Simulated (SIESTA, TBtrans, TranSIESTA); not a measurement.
## Transport through 11 atomic layers of AlAs(001), As-terminated, between Pt(100) leads (relaxed at zero bias, lead layers held)

Which level of theory is enough for the transmission of 11 atomic layers of AlAs(001), As-terminated, between Pt(100) leads (relaxed at zero bias, lead layers held)? The current runs along the third cell vector; the first and last atoms are layers of the leads.

Main program and level: SIESTA 5.4.2, TranSIESTA 5.4.2 and TBtrans 5.4.2; PBE, numerical atomic orbitals (DZP), PseudoDojo norm-conserving files converted to PSML; other levels are named step by step, in the first sound run; inputs show where later runs differ.

Most raw output is cut from this account.

## 1. The structure

The cell holds 37 atoms: 26 Pt, 6 As and 5 Al. Cell: a = 3.970 Å, b = 3.970 Å, c = 41.856 Å, α = 90.0°, β = 90.0°, γ = 90.0°. Regions: left electrode layer, 8 atoms (8 Pt); scattering region, 21 atoms (10 Pt, 6 As and 5 Al); right electrode layer, 8 atoms (8 Pt). The structure's axis is c.

## 2. Relaxation with the leads held

The cell was put together by a script, and a conductance hangs on how the channel binds, so the channel relaxes first, in a cell of fixed length. The input lists the atoms that are held; the electrode layers are among them, since they must match the electrode run.

Input file RELAX.fdf:

```
SystemLabel RELAX
NumberOfAtoms 37
NumberOfSpecies 3
%block ChemicalSpeciesLabel
  1 78 Pt
  2 33 As
  3 13 Al
%endblock ChemicalSpeciesLabel
LatticeConstant 1.0 Ang
%block LatticeVectors
  3.970000 0.000000 0.000000
  0.000000 3.970000 0.000000
  0.000000 0.000000 41.855646
%endblock LatticeVectors
AtomicCoordinatesFormat Ang
%block AtomicCoordinatesAndAtomicSpecies
  0.000000 0.000000 0.992500 1
  1.985000 1.985000 0.992500 1
  1.985000 0.000000 2.977500 1
  0.000000 1.985000 2.977500 1
  0.000000 0.000000 4.962500 1
  1.985000 1.985000 4.962500 1
  1.985000 0.000000 6.947500 1
  0.000000 1.985000 6.947500 1
  0.000000 0.000000 8.932500 1
  1.985000 1.985000 8.932500 1
  1.985000 0.000000 10.917500 1
  0.000000 1.985000 10.917500 1
  0.000000 0.000000 12.642804 2
  1.985000 0.000000 14.101308 3
  1.985000 1.985000 15.559812 2
  0.000000 1.985000 17.018316 3
  0.000000 0.000000 18.476819 2
  1.985000 0.000000 19.935323 3
  1.985000 1.985000 21.393827 2
  0.000000 1.985000 22.852330 3
  0.000000 0.000000 24.310834 2
  1.985000 0.000000 25.769338 3
  1.985000 1.985000 27.227842 2
  1.985000 0.000000 28.953146 1
  0.000000 1.985000 28.953146 1
  0.000000 0.000000 30.938146 1
  1.985000 1.985000 30.938146 1
  1.985000 0.000000 32.923146 1
  0.000000 1.985000 32.923146 1
  0.000000 0.000000 34.908146 1
  1.985000 1.985000 34.908146 1
  1.985000 0.000000 36.893146 1
  0.000000 1.985000 36.893146 1
  0.000000 0.000000 38.878146 1
  1.985000 1.985000 38.878146 1
  1.985000 0.000000 40.863146 1
  0.000000 1.985000 40.863146 1
%endblock AtomicCoordinatesAndAtomicSpecies
XC.Functional GGA
XC.Authors PBE
PAO.BasisSize DZP
PAO.EnergyShift 0.01 Ry
PAO.SplitNorm 0.15
Mesh.Cutoff 250 Ry
ElectronicTemperature 800 K
Spin non-polarized
MaxSCFIterations 70
SCF.MustConverge true
SCF.DM.Tolerance 0.001
SCF.H.Tolerance 0.01 eV
SCF.Mixer.Method Pulay
SCF.Mixer.Weight 0.05
SCF.Mixer.History 10
WriteMullikenPop 1
%block kgrid.MonkhorstPack
  5 0 0 0.0
  0 5 0 0.0
  0 0 1 0.0
%endblock kgrid.MonkhorstPack
Diag.ParallelOverK true
MD.TypeOfRun Broyden
MD.Steps 16
MD.MaxForceTol 0.08 eV/Ang
MD.MaxDispl 0.15 Ang
Geometry.Must.Converge false
WriteForces true
WriteMDXmol true
%block Geometry.Constraints
  atom [1 -- 8]
  atom [30 -- 37]
%endblock Geometry.Constraints
```

Started as:

```bash
$ OMP_NUM_THREADS=1 mpirun -n 4 siesta RELAX.fdf > relax.out
```

Elapsed: 13 min, on 4 MPI ranks of Arm Neoverse V2, shared host; peak memory 1.5 GiB.

Relaxation path:

| step | energy less that of the first step (eV) |
| --- | --- |
| 1 | 0.0000 |
| 2 | -0.0943 |
| 3 | -0.2153 |
| 4 | -0.2373 |
| 5 | -0.2478 |
| 6 | -0.2495 |

The atoms that moved most (Å):

| atom | dx | dy | dz | length |
| --- | --- | --- | --- | --- |
| Pt12 | 0.000 | 0.000 | 0.121 | 0.121 |
| Pt25 | 0.000 | 0.000 | -0.120 | 0.120 |
| Pt24 | 0.000 | 0.000 | 0.070 | 0.070 |
| Pt11 | 0.000 | 0.000 | -0.066 | 0.066 |
| Pt26 | 0.000 | 0.000 | 0.044 | 0.044 |
| Pt10 | 0.000 | 0.000 | -0.039 | 0.039 |
| Pt9 | 0.000 | 0.000 | 0.032 | 0.032 |
| As23 | 0.000 | 0.000 | 0.029 | 0.029 |

Final coordinates:

```cif
data_structure
_symmetry_space_group_name_H-M 'P 1'
_symmetry_Int_Tables_number 1
_cell_length_a 3.9700
_cell_length_b 3.9700
_cell_length_c 41.8556
_cell_angle_alpha 90.000
_cell_angle_beta 90.000
_cell_angle_gamma 90.000
_cell_volume 659.68
loop_
_atom_site_label
_atom_site_type_symbol
_atom_site_fract_x
_atom_site_fract_y
_atom_site_fract_z
_atom_site_occupancy
Pt1 Pt 0.00000 0.00000 0.02371 1
Pt2 Pt 0.50000 0.50000 0.02371 1
Pt3 Pt 0.50000 0.00000 0.07114 1
Pt4 Pt 0.00000 0.50000 0.07114 1
Pt5 Pt 0.00000 0.00000 0.11856 1
Pt6 Pt 0.50000 0.50000 0.11856 1
Pt7 Pt 0.50000 0.00000 0.16599 1
Pt8 Pt 0.00000 0.50000 0.16599 1
Pt9 Pt 0.00000 0.00000 0.21418 1
Pt10 Pt 0.50000 0.50000 0.21247 1
Pt11 Pt 0.50000 0.00000 0.25927 1
Pt12 Pt 0.00000 0.50000 0.26374 1
As13 As 0.00000 0.00000 0.30140 1
Al14 Al 0.50000 0.00000 0.33669 1
As15 As 0.50000 0.50000 0.37143 1
Al16 Al 0.00000 0.50000 0.40650 1
As17 As 0.00000 0.00000 0.44141 1
Al18 Al 0.50000 0.00000 0.47629 1
As19 As 0.50000 0.50000 0.51117 1
Al20 Al 0.00000 0.50000 0.54607 1
As21 As 0.00000 0.00000 0.58115 1
Al22 Al 0.50000 0.00000 0.61589 1
As23 As 0.50000 0.50000 0.65120 1
Pt24 Pt 0.50000 0.00000 0.69341 1
Pt25 Pt 0.00000 0.50000 0.68887 1
Pt26 Pt 0.00000 0.00000 0.74022 1
Pt27 Pt 0.50000 0.50000 0.73849 1
Pt28 Pt 0.50000 0.00000 0.78639 1
Pt29 Pt 0.00000 0.50000 0.78712 1
Pt30 Pt 0.00000 0.00000 0.83401 1
Pt31 Pt 0.50000 0.50000 0.83401 1
Pt32 Pt 0.50000 0.00000 0.88144 1
Pt33 Pt 0.00000 0.50000 0.88144 1
Pt34 Pt 0.00000 0.00000 0.92886 1
Pt35 Pt 0.50000 0.50000 0.92886 1
Pt36 Pt 0.50000 0.00000 0.97629 1
Pt37 Pt 0.00000 0.50000 0.97629 1
```

This step gave:

```yaml
free_energy: -109993.7549 eV
fermi_energy: -2.686 eV
orbitals: 667
largest_force_component_on_a_free_atom: 0.04262 eV/Å
geometry_steps: 7
```

The path lists 6 of the run's 7 geometries; the energy of the last one is missing from the table. From the first geometry to the last the energy changes by -0.251 eV.

## 3. Bulk run of the lead

This step: PBE, numerical atomic orbitals (DZP), PseudoDojo norm-conserving files converted to PSML; periodic bulk run (SIESTA 5.4.2).

System of this step: principal layer of the lead. Symmetry: Fm-3m, No. 225, cubic system. The conventional cell has a = 3.970 Å, b = 3.970 Å, c = 3.970 Å, α = 90.00°, β = 90.00°, γ = 90.00°. Nearest to Pt lie 12 Pt at 2.81 Å.

The half-infinite leads enter through self-energies, which come from the Hamiltonian of one bulk principal layer. This run also gives the lead's Fermi level, to which the junction is matched.

Input file ELEC.fdf:

```
SystemLabel ELEC
NumberOfAtoms 8
NumberOfSpecies 3
%block ChemicalSpeciesLabel
  1 78 Pt
  2 33 As
  3 13 Al
%endblock ChemicalSpeciesLabel
LatticeConstant 1.0 Ang
%block LatticeVectors
  3.970000 0.000000 0.000000
  0.000000 3.970000 0.000000
  0.000000 0.000000 7.940000
%endblock LatticeVectors
AtomicCoordinatesFormat Ang
%block AtomicCoordinatesAndAtomicSpecies
  0.000000 0.000000 0.992500 1
  1.985000 1.985000 0.992500 1
  1.985000 0.000000 2.977500 1
  0.000000 1.985000 2.977500 1
  0.000000 0.000000 4.962500 1
  1.985000 1.985000 4.962500 1
  1.985000 0.000000 6.947500 1
  0.000000 1.985000 6.947500 1
%endblock AtomicCoordinatesAndAtomicSpecies
XC.Functional GGA
XC.Authors PBE
PAO.BasisSize DZP
PAO.EnergyShift 0.01 Ry
PAO.SplitNorm 0.15
Mesh.Cutoff 300 Ry
ElectronicTemperature 300 K
Spin non-polarized
MaxSCFIterations 200
SCF.MustConverge true
SCF.DM.Tolerance 0.0001
SCF.H.Tolerance 0.001 eV
SCF.Mixer.Method Pulay
SCF.Mixer.Weight 0.05
SCF.Mixer.History 10
WriteMullikenPop 1
%block kgrid.MonkhorstPack
  8 0 0 0.0
  0 8 0 0.0
  0 0 12 0.0
%endblock kgrid.MonkhorstPack
Diag.ParallelOverK true
TS.HS.Save true
TS.DE.Save true
```

Started as:

```bash
$ OMP_NUM_THREADS=1 mpirun -n 4 siesta ELEC.fdf > dzp.lead.out
```

It took 22 s on 4 MPI ranks; peak memory 0.83 GiB.

This step gave:

- free energy: -28419.9113 eV
- Fermi energy: -2.060 eV
- orbitals: 152
- largest coupling past the next principal layer: 0 eV

SIESTA lists orbital radii in bohr. The longest on the lead's atoms, 6.39 bohr, is 3.38 Å, so two such orbitals overlap up to 6.77 Å; the nearest atoms of layers two apart are 10.12 Å apart. The projectors of the pseudopotentials let the Hamiltonian reach a little farther than the overlap.

A principal layer may touch only the next one. The stored Hamiltonian has no element past the next layer.

## 4. The junction at zero bias

This step: PBE, numerical atomic orbitals (DZP), PseudoDojo norm-conserving files converted to PSML; open system by non-equilibrium Green functions (TranSIESTA 5.4.2).

System of this step: 11 atomic layers of AlAs(001), As-terminated, between Pt(100) leads as built, then relaxed. The cell holds 37 atoms: 26 Pt, 6 As and 5 Al. Cell: a = 3.970 Å, b = 3.970 Å, c = 41.856 Å, α = 90.0°, β = 90.0°, γ = 90.0°. Regions: left electrode layer, 8 atoms (8 Pt); scattering region, 21 atoms (10 Pt, 6 As and 5 Al); right electrode layer, 8 atoms (8 Pt). The structure's axis is c.

The scattering region is made self-consistent with the leads attached; the density comes from a contour in the complex plane, and the charge is free to flow in or out.

Input file DEV.fdf:

```
SystemLabel DEV
NumberOfAtoms 37
NumberOfSpecies 3
%block ChemicalSpeciesLabel
  1 78 Pt
  2 33 As
  3 13 Al
%endblock ChemicalSpeciesLabel
LatticeConstant 1.0 Ang
%block LatticeVectors
  3.970000 0.000000 0.000000
  0.000000 3.970000 0.000000
  0.000000 0.000000 41.855646
%endblock LatticeVectors
AtomicCoordinatesFormat Ang
%block AtomicCoordinatesAndAtomicSpecies
  0.000000 0.000000 0.992500 1
  1.985000 1.985000 0.992500 1
  1.985000 0.000000 2.977500 1
  0.000000 1.985000 2.977500 1
  0.000000 0.000000 4.962500 1
  1.985000 1.985000 4.962500 1
  1.985000 0.000000 6.947500 1
  0.000000 1.985000 6.947500 1
  0.000000 0.000000 8.964541 1
  1.985000 1.985000 8.893140 1
  1.985000 -0.000000 10.851988 1
  -0.000000 1.985000 11.038857 1
  -0.000000 0.000000 12.615401 2
  1.985000 -0.000000 14.092493 3
  1.985000 1.985000 15.546251 2
  0.000000 1.985000 17.014384 3
  -0.000000 -0.000000 18.475310 2
  1.985000 0.000000 19.935282 3
  1.985000 1.985000 21.395339 2
  -0.000000 1.985000 22.856265 3
  -0.000000 -0.000000 24.324502 2
  1.985000 0.000000 25.778440 3
  1.985000 1.985000 27.256482 2
  1.985000 -0.000000 29.023199 1
  -0.000000 1.985000 28.832977 1
  -0.000000 0.000000 30.982430 1
  1.985000 1.985000 30.910083 1
  1.985000 0.000000 32.914913 1
  -0.000000 1.985000 32.945488 1
  0.000000 0.000000 34.908146 1
  1.985000 1.985000 34.908146 1
  1.985000 0.000000 36.893146 1
  0.000000 1.985000 36.893146 1
  0.000000 0.000000 38.878146 1
  1.985000 1.985000 38.878146 1
  1.985000 0.000000 40.863146 1
  0.000000 1.985000 40.863146 1
%endblock AtomicCoordinatesAndAtomicSpecies
XC.Functional GGA
XC.Authors PBE
PAO.BasisSize DZP
PAO.EnergyShift 0.01 Ry
PAO.SplitNorm 0.15
Mesh.Cutoff 300 Ry
ElectronicTemperature 300 K
Spin non-polarized
MaxSCFIterations 200
SCF.MustConverge true
SCF.DM.Tolerance 0.002
SCF.H.Tolerance 0.03 eV
TS.SCF.DM.Tolerance 0.0001
TS.SCF.H.Tolerance 2.205e-04 Ry
SCF.Mixer.Method Pulay
SCF.Mixer.Weight 0.05
SCF.Mixer.History 10
WriteMullikenPop 1
%block kgrid.MonkhorstPack
  8 0 0 0.0
  0 8 0 0.0
  0 0 2 0.0
%endblock kgrid.MonkhorstPack
%block TS.Elecs
  Left
  Right
%endblock TS.Elecs
%block TS.Elec.Left
  HS ELEC.TSHS
  DM-init bulk
  chemical-potential Left
  semi-inf-direction -A3
  electrode-position 1
  bulk true
  Eta 0.0001 eV
  Out-of-core false
  tbt.Out-of-core false
%endblock TS.Elec.Left
%block TS.Elec.Right
  HS ELEC.TSHS
  DM-init bulk
  chemical-potential Right
  semi-inf-direction +A3
  electrode-position end -1
  bulk true
  Eta 0.0001 eV
  Out-of-core false
  tbt.Out-of-core false
%endblock TS.Elec.Right
%block TS.ChemPots
  Left
  Right
%endblock TS.ChemPots
%block TS.ChemPot.Left
  mu V/2
  contour.eq
    begin
      C-Left
      T-Left
    end
%endblock TS.ChemPot.Left
%block TS.Contour.C-Left
  part circle
  from -120.0 eV + V/2 to -10 kT + V/2
  points 40
  method g-legendre
%endblock TS.Contour.C-Left
%block TS.Contour.T-Left
  part tail
  from prev to inf
  points 10
  method g-fermi
%endblock TS.Contour.T-Left
%block TS.ChemPot.Right
  mu -V/2
  contour.eq
    begin
      C-Right
      T-Right
    end
%endblock TS.ChemPot.Right
%block TS.Contour.C-Right
  part circle
  from -120.0 eV - V/2 to -10 kT - V/2
  points 40
  method g-legendre
%endblock TS.Contour.C-Right
%block TS.Contour.T-Right
  part tail
  from prev to inf
  points 10
  method g-fermi
%endblock TS.Contour.T-Right
TS.Elecs.Neglect.Principal true
TS.Contours.Eq.Pole 2.5 eV
%block TS.Contours.nEq
  neq
%endblock TS.Contours.nEq
%block TS.Contour.nEq.neq
  part line
  from -|V|/2 - 5 kT to |V|/2 + 5 kT
  delta 0.02 eV
  method mid-rule
%endblock TS.Contour.nEq.neq
Diag.ParallelOverK true
SaveElectrostaticPotential true
DM.UseSaveDM true
SolutionMethod transiesta
TS.Voltage 0 eV
TS.SCF.dQ.Converge false
TS.Contours.nEq.Eta 0.005 eV
```

Started as:

```bash
$ OMP_NUM_THREADS=1 mpirun -n 4 siesta DEV.fdf > dzp.scf0.out
```

The job ended after 46 min (4 MPI ranks; peak memory 1.6 GiB).

This step gave:

* orbitals: 667
* excess charge of the open region: 0.00281 e

The open region is not held to a fixed charge; it ends 0.0028 electron over neutrality, which is small.

## 5. Transmission at zero bias

This step: PBE, numerical atomic orbitals (DZP), PseudoDojo norm-conserving files converted to PSML; open system by non-equilibrium Green functions (TBtrans 5.4.2).

T(E) comes from the Green function of the saved Hamiltonian with both leads attached, energy by energy.

Input file TBT.fdf:

```
TS.Voltage 0 eV
%block TBT.k
  14 0 0 0.0
  0 14 0 0.0
  0 0 1 0.0
%endblock TBT.k
%block TBT.Contour.line
  from -0.62 eV to 0.62 eV
  delta 0.04 eV
  method mid-rule
%endblock TBT.Contour.line
TBT.T.Bulk true
TBT.DOS.Gf true
TBT.T.Eig 0
TBT.Elecs.Eta 0.0001 eV
%include DEV.fdf
```

Started as:

```bash
$ OMP_NUM_THREADS=1 mpirun -n 4 tbtrans TBT.fdf > dzp.tbt0.out
```

Run time: 4.5 min. Hardware: 4 MPI ranks; peak memory 0.24 GiB.

This step gave:

- transmission at the Fermi level: 0.02044
- open channels of the lead: 4.118
- conductance: 0.01036 G₀
- conductance per area: 5.09e12 S/m²

One spin. The transmission by energy, zero at the Fermi level:

energy (eV), transmission and a bar from the least value:
```
   -0.600     0.0045 #
   -0.560     0.0041 
   -0.480     0.0043 
   -0.440     0.0047 #
   -0.360     0.0050 #
   -0.320     0.0056 ##
   -0.240     0.0077 #####
   -0.200     0.0062 ###
   -0.160     0.0059 ###
   -0.080     0.0058 ##
   -0.040     0.0058 ##
    0.000     0.0204 #######################
    0.040     0.0063 ###
    0.080     0.0071 ####
    0.160     0.0254 ##############################
    0.200     0.0106 #########
    0.240     0.0144 ###############
    0.320     0.0129 ############
    0.360     0.0109 ##########
    0.440     0.0103 #########
    0.480     0.0104 #########
    0.560     0.0112 ##########
    0.600     0.0125 ############
```

At the mean Fermi level; k in fractions of b1, b2. Transmission by k, the first 40 of 100 rows:

| k1 | k2 | weight | t |
| --- | --- | --- | --- |
| -0.4286 | 0 | 0.0102 | 0.01304 |
| -0.3571 | 0 | 0.0102 | 0.01375 |
| -0.2857 | 0 | 0.0102 | 0.017 |
| -0.2143 | 0 | 0.0102 | 0.008056 |
| -0.1429 | 0 | 0.0102 | 0.0161 |
| -0.07143 | 0 | 0.0102 | 0.03689 |
| 0 | 0 | 0.005102 | 0.03902 |
| 0.5 | 0 | 0.005102 | 0.01436 |
| -0.4286 | 0.07143 | 0.0102 | 0.01065 |
| -0.3571 | 0.07143 | 0.0102 | 0.007104 |
| -0.2857 | 0.07143 | 0.0102 | 0.007637 |
| -0.2143 | 0.07143 | 0.0102 | 0.01127 |
| -0.1429 | 0.07143 | 0.0102 | 0.3741 |
| -0.07143 | 0.07143 | 0.0102 | 0.003022 |
| 0 | 0.07143 | 0.0102 | 0.03456 |
| 0.07143 | 0.07143 | 0.0102 | 0.003022 |
| 0.1429 | 0.07143 | 0.0102 | 0.3741 |
| 0.2143 | 0.07143 | 0.0102 | 0.01127 |
| 0.2857 | 0.07143 | 0.0102 | 0.007637 |
| 0.3571 | 0.07143 | 0.0102 | 0.007104 |
| 0.4286 | 0.07143 | 0.0102 | 0.01065 |
| 0.5 | 0.07143 | 0.0102 | 0.01618 |
| -0.4286 | 0.1429 | 0.0102 | 8.87e-4 |
| -0.3571 | 0.1429 | 0.0102 | 5.06e-4 |
| -0.2857 | 0.1429 | 0.0102 | 0.001257 |
| -0.2143 | 0.1429 | 0.0102 | 0.002456 |
| -0.1429 | 0.1429 | 0.0102 | 0.002485 |
| -0.07143 | 0.1429 | 0.0102 | 0.3688 |
| 0 | 0.1429 | 0.0102 | 0.01554 |
| 0.07143 | 0.1429 | 0.0102 | 0.3688 |
| 0.1429 | 0.1429 | 0.0102 | 0.002485 |
| 0.2143 | 0.1429 | 0.0102 | 0.002456 |
| 0.2857 | 0.1429 | 0.0102 | 0.001257 |
| 0.3571 | 0.1429 | 0.0102 | 5.06e-4 |
| 0.4286 | 0.1429 | 0.0102 | 8.87e-4 |
| 0.5 | 0.1429 | 0.0102 | 0.001795 |
| -0.4286 | 0.2143 | 0.0102 | 7.03e-4 |
| -0.3571 | 0.2143 | 0.0102 | 2.17e-4 |
| -0.2857 | 0.2143 | 0.0102 | 0.001415 |
| -0.2143 | 0.2143 | 0.0102 | 0.002176 |

Mulliken DOS an atom, one spin over height of the atomic layer and energy from the Fermi level.

Values in states/eV, 22 rows by 16 columns, each cell a mean:
```
0.21 0.22 0.16 0.09 0.04 0.03 0.01 0.02 0.01 0.03 0.04 0.09 0.16 0.21 0.19 0.16
0.21 0.23 0.17 0.09 0.04 0.03 0.01 0.02 0.01 0.03 0.04 0.09 0.16 0.23 0.20 0.16
0.24 0.24 0.17 0.09 0.04 0.03 0.01 0.02 0.01 0.03 0.04 0.09 0.17 0.24 0.23 0.16
0.30 0.25 0.16 0.09 0.04 0.03 0.01 0.01 0.01 0.03 0.04 0.09 0.16 0.25 0.27 0.20
0.35 0.28 0.16 0.10 0.04 0.03 0.01 0.01 0.01 0.03 0.04 0.10 0.16 0.28 0.33 0.28
0.55 0.42 0.19 0.12 0.04 0.03 0.01 0.01 0.01 0.03 0.04 0.12 0.19 0.40 0.50 0.52
0.56 0.49 0.19 0.12 0.04 0.03 0.01 0.01 0.01 0.03 0.04 0.12 0.19 0.47 0.51 0.55
0.59 0.45 0.18 0.12 0.04 0.03 0.01 0.01 0.01 0.03 0.04 0.12 0.18 0.45 0.56 0.65
0.74 0.44 0.16 0.12 0.04 0.03 0.01 0.01 0.01 0.03 0.04 0.12 0.16 0.46 0.74 0.90
0.84 0.49 0.14 0.11 0.03 0.02 0.01 0.01 0.01 0.02 0.03 0.11 0.14 0.51 0.80 1.06
0.84 0.51 0.14 0.12 0.04 0.03 0.01 0.01 0.01 0.03 0.04 0.13 0.14 0.52 0.83 1.02
0.92 0.56 0.14 0.13 0.04 0.03 0.01 0.01 0.01 0.03 0.04 0.13 0.14 0.56 0.86 1.12
1.43 0.73 0.14 0.13 0.04 0.03 0.01 0.01 0.01 0.03 0.04 0.13 0.14 0.56 0.92 1.20
1.97 0.98 0.14 0.15 0.05 0.03 0.01 0.01 0.01 0.03 0.04 0.14 0.14 0.62 1.02 1.27
1.09 0.68 0.14 0.14 0.05 0.03 0.01 0.01 0.01 0.03 0.05 0.14 0.14 0.68 1.03 1.34
1.01 0.70 0.15 0.16 0.05 0.03 0.01 0.01 0.01 0.03 0.05 0.16 0.15 0.69 0.93 1.07
0.96 0.74 0.16 0.17 0.05 0.03 0.01 0.01 0.01 0.03 0.05 0.16 0.15 0.66 0.86 0.94
0.89 0.58 0.13 0.13 0.04 0.03 0.01 0.01 0.01 0.02 0.04 0.13 0.12 0.57 0.81 0.82
0.84 0.56 0.12 0.13 0.04 0.02 0.01 0.01 0.01 0.02 0.04 0.13 0.12 0.55 0.76 0.72
0.84 0.55 0.12 0.12 0.04 0.02 0.01 0.01 0.01 0.02 0.04 0.12 0.12 0.54 0.77 0.68
0.86 0.57 0.12 0.11 0.04 0.02 0.01 0.01 0.01 0.02 0.04 0.12 0.12 0.58 0.82 0.78
0.84 0.56 0.12 0.11 0.03 0.02 0.01 0.01 0.01 0.02 0.03 0.11 0.12 0.56 0.79 0.76
```
Columns: height of the atomic layer (Å) from 8.93 to 32.9 (not evenly spaced); rows upwards: energy from the Fermi level (eV) from -0.6 to 0.6.

One spin. The open channels of the lead by energy, zero at the Fermi level:

energy (eV), open channels of the lead and a bar from the least value:
```
   -0.600       4.26 #######################
   -0.560       4.46 #########################
   -0.520       4.26 #######################
   -0.480       4.26 #######################
   -0.440       4.26 #######################
   -0.400       4.26 #######################
   -0.360       4.38 ########################
   -0.320       4.53 ##########################
   -0.280       4.67 ###########################
   -0.240       4.79 ############################
   -0.200       5.02 ##############################
   -0.160       4.99 ##############################
   -0.120       4.89 #############################
   -0.080       4.75 ############################
   -0.040       4.44 #########################
    0.000       4.12 ######################
    0.040       3.74 ###################
    0.080       3.53 #################
    0.120       3.07 #############
    0.160       2.80 ###########
    0.200       2.47 ########
    0.240       2.45 ########
    0.280       2.37 #######
    0.320       2.37 #######
    0.360       1.88 ###
    0.400       1.86 ##
    0.440       1.87 ###
    0.480       1.58 
    0.520       1.58 
    0.560       1.58 
    0.600       1.62
```

One spin; device region. Table of density of states, device by energy, zero at the Fermi level; read off at these points:

| energy (eV) | density of states, device (states/eV) |
| --- | --- |
| -0.600 | 7.45 |
| -0.560 | 8.00 |
| -0.480 | 7.37 |
| -0.440 | 7.45 |
| -0.360 | 8.12 |
| -0.320 | 9.18 |
| -0.240 | 9.87 |
| -0.200 | 10.5 |
| -0.160 | 10.2 |
| -0.120 | 14.9 |
| -0.080 | 9.08 |
| -0.040 | 8.71 |
| 0.000 | 8.88 |
| 0.040 | 7.75 |
| 0.080 | 8.25 |
| 0.160 | 7.09 |
| 0.200 | 5.92 |
| 0.240 | 6.06 |
| 0.320 | 5.52 |
| 0.360 | 3.73 |
| 0.440 | 2.90 |
| 0.480 | 2.95 |
| 0.560 | 2.86 |
| 0.600 | 2.58 |

The conductance is 0.0104 G0. That is a thermal mean; T at the Fermi level itself gives 0.0204 G0, and T(E) is not smooth near it. One point of the energy grid, at -0.00 eV, carries about 65 % of the thermally weighted sum, so the grid doesn't resolve T(E) there and the value is uncertain. By hand: With G0 = 2e²/h = 77.48 µS, G = 0.0104 × 77.48 µS = 0.803 µS, a resistance of 1.25 MΩ a cell. Per area that is a resistance of 0.196 Ω µm². The largest transmission lies at k = (-0.14, 0.07), 0.37.

(Continued in part 2 of 2.)

[Logs are printed without paths, hosts, clocks, repeated set-up lines and the standing remarks that a program may print on its own settings, such as how far it seeks lower states.]

[Hosts, paths, dates, database ids (printed as entryN), source tags and the programs' standing remarks are cut or masked in the printed files.]
